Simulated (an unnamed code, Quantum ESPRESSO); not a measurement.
# Complex bands of SrZrO3, cubic perovskite type, lattice constant set to 4.096 Å, part 4 of 4

Wanted: the complex band structure of SrZrO3, cubic perovskite type, lattice constant set to 4.096 Å, as for a tunnel barrier.

Quantum ESPRESSO 7.5; plane-wave DFT, LDA, GBRV ultrasoft pseudopotentials; cross-check by the unnamed code with PAW datasets.

So far. Step 2 (Ground state): The run needed 10 iterations to bring the estimated error under 1e-09 Ry.

The structure was built from a prototype and need not be the compound's stable phase.

## (5) The same in the unnamed code (continued)

Level of this step: plane-wave DFT, LDA, unnamed-code PAW (unnamed code).

K across = (1/2, 0) in the cell's reciprocal vectors; values within 0.0025 1/Å of each other count once, columns are sorted by size at each energy, a dash where no further value was kept. The Im kz of the slowest decaying states by energy, zero at the highest filled level of the SCF mesh:

```csv
energy (eV),decay 1 (Å⁻¹),decay 2 (Å⁻¹),decay 3 (Å⁻¹)
-1.92,0.0888,0.332,0.351
-1.76,0.229,0.264,0.406
-1.60,0.240,0.320,0.459
-1.44,0.119,0.279,0.393
-1.28,0.280,0.469,0.508
-1.12,0.366,0.558,0.585
-0.96,0.427,0.581,0.687
-0.64,0.139,0.515,0.616
-0.48,0.549,0.629,0.823
-0.32,0.0541,0.131,0.578
-0.16,0.114,0.246,0.605
0.00,0.149,0.162,0.295
0.16,0.175,0.298,0.324
0.32,0.197,0.344,0.421
0.48,0.215,0.356,0.551
0.64,0.230,0.365,0.564
0.80,0.244,0.371,0.574
0.96,0.256,0.374,0.582
1.12,0.267,0.375,0.587
1.44,0.285,0.371,0.594
1.60,0.293,0.367,0.595
1.76,0.300,0.361,0.595
1.92,0.306,0.354,0.594
2.08,0.312,0.345,0.592
2.24,0.317,0.335,0.590
2.40,0.322,0.586,0.683
2.56,0.309,0.326,0.582
2.72,0.294,0.329,0.577
2.88,0.276,0.332,0.571
3.04,0.254,0.335,0.564
3.20,0.230,0.337,0.556
3.52,0.162,0.340,0.539
3.68,0.107,0.341,0.528
3.84,0.341,0.517,0.633
4.00,0.341,0.505,0.624
4.16,0.341,0.491,0.616
4.32,0.340,0.476,0.606
4.48,0.339,0.460,0.597
```

K across = (1/2, 1/2) in the cell's reciprocal vectors; values within 0.0025 1/Å of each other count once, columns are sorted by size at each energy, a dash where no further value was kept. The Im kz of the slowest decaying states by energy, zero at the highest filled level of the SCF mesh:

```
energy (eV)  decay 1 (Å⁻¹)  decay 2 (Å⁻¹)  decay 3 (Å⁻¹)
      -1.92          0.153          0.557          0.985
      -1.76          0.136          0.572          0.993
      -1.44          0.600           1.01           1.15
      -1.28          0.611           1.01           1.11
      -0.96          0.632           1.01           1.18
      -0.80          0.641          0.958           1.01
      -0.64          0.649          0.890           1.01
      -0.32          0.135          0.664          0.682
      -0.16          0.164          0.461          0.670
       0.00         0.0155         0.0531          0.188
       0.32          0.224          0.257          0.685
       0.48          0.239          0.310          0.689
       0.80          0.264          0.387          0.696
       0.96          0.275          0.417          0.698
       1.12          0.285          0.444          0.701
       1.44          0.301          0.486          0.703
       1.60          0.309          0.503          0.704
       1.76          0.315          0.518          0.705
       2.08          0.327          0.541          0.704
       2.24          0.331          0.549          0.703
       2.56          0.340          0.560          0.700
       2.72          0.343          0.563          0.698
       2.88          0.346          0.565          0.695
       3.20          0.351          0.563          0.689
       3.36          0.353          0.560          0.685
       3.52          0.354          0.556          0.680
       3.84          0.356          0.542          0.670
       4.00          0.356          0.533          0.664
       4.32          0.355          0.511          0.651
       4.48          0.354          0.498          0.644
```

K across = (1/4, 0) in the cell's reciprocal vectors; values within 0.0025 1/Å of each other count once, columns are sorted by size at each energy, a dash where no further value was kept. The Im kz of the slowest decaying states by energy, zero at the highest filled level of the SCF mesh:

```
energy (eV)  decay 1 (Å⁻¹)  decay 2 (Å⁻¹)  decay 3 (Å⁻¹)
      -1.92         0.0417          0.162          0.478
      -1.60         0.0254          0.404          0.426
      -1.28          0.277          0.286          0.552
      -0.96         0.0314          0.408          0.457
      -0.64          0.403          0.532          0.543
      -0.32         0.0140         0.0341          0.365
      -0.16          0.102          0.228          0.404
       0.00          0.140          0.282          0.430
       0.16          0.168          0.311          0.449
       0.48          0.209          0.342          0.473
       0.80          0.239          0.354          0.486
       1.12          0.262          0.356          0.492
       1.44          0.281          0.350          0.493
       1.76          0.295          0.337          0.489
       2.08          0.307          0.318          0.481
       2.40          0.291          0.317          0.468
       2.72          0.255          0.324          0.451
       2.88          0.233          0.327          0.441
       3.20          0.172          0.331          0.416
       3.52         0.0373          0.334          0.384
       3.84          0.335          0.343          0.546
       4.16          0.288          0.334          0.497
       4.48          0.198          0.321          0.331
```

## (6) A check by hand

T falls as exp(−2κd). With κ = 0.274 1/Å, 10 Å of barrier pass exp(−2 × 0.274 × 10) = 0.0041 of that channel, interfaces aside.

## (7) What came out

| Property | Result |
| --- | --- |
| gap on the SCF mesh | 3.32 eV |
| smallest κ at mid-gap among the four k points, at the zone centre | 0.274 Å⁻¹ |
| peak of the smallest κ in the stop band at the zone centre | 0.288 Å⁻¹ |
| peak of the smallest κ in the stop band at (1/2, 0) | 0.322 Å⁻¹ |
| peak of the smallest κ in the stop band at (1/4, 0) | 0.308 Å⁻¹ |
| energy of the peak at the zone centre, over the highest filled level | 2.08 eV |
| peak at the zone centre by the unnamed code | 0.288 Å⁻¹ |

What this shows: With a gap of 3.32 eV on the mesh, the smallest κ at mid-gap among the four k points, at the zone centre is 0.274 Å⁻¹ (LDA, GBRV ultrasoft). For a barrier with the Fermi level at mid-gap the slowest state found, at the zone centre, loses a factor of ten in probability every 4.2 Å or so. Stop bands away from the zone centre are mostly wider than the gap, so their peaks can lie above the conduction bottom. At the zone centre pwcond's peak is 0.288 and the unnamed code's 0.288 1/Å, 0 % apart. A semilocal gap is too small, often by a third to a half and by more in narrow-gap crystals, so real barriers decay faster. Spin-orbit coupling is left out; depending on the atoms that carry the levels of interest, it can split and shift them by tens to hundreds of meV.

Run times and hardware (LDA, SrZrO3, 5 atoms, k-mesh 6×6×6), on shared hosts:

| program | run | cutoff | hardware | wall time |
| --- | --- | --- | --- | --- |
| unnamed code | SCF and transmission | 420 eV | 2 threads of Arm Neoverse V1 | 36 s |

[Logs are printed without paths, hosts, clocks, repeated set-up lines and the standing remarks that a program may print on its own settings, such as how far it seeks lower states.]

[Hosts, paths, dates, database ids (printed as entryN), source tags and the programs' standing remarks are cut or masked in the printed files.]

[Maps of the electrostatic potential energy from the unnamed code leave out the sawtooth potential of an applied field or a dipole correction, so their vacuum need not be flat; planar profiles and work functions include it.]
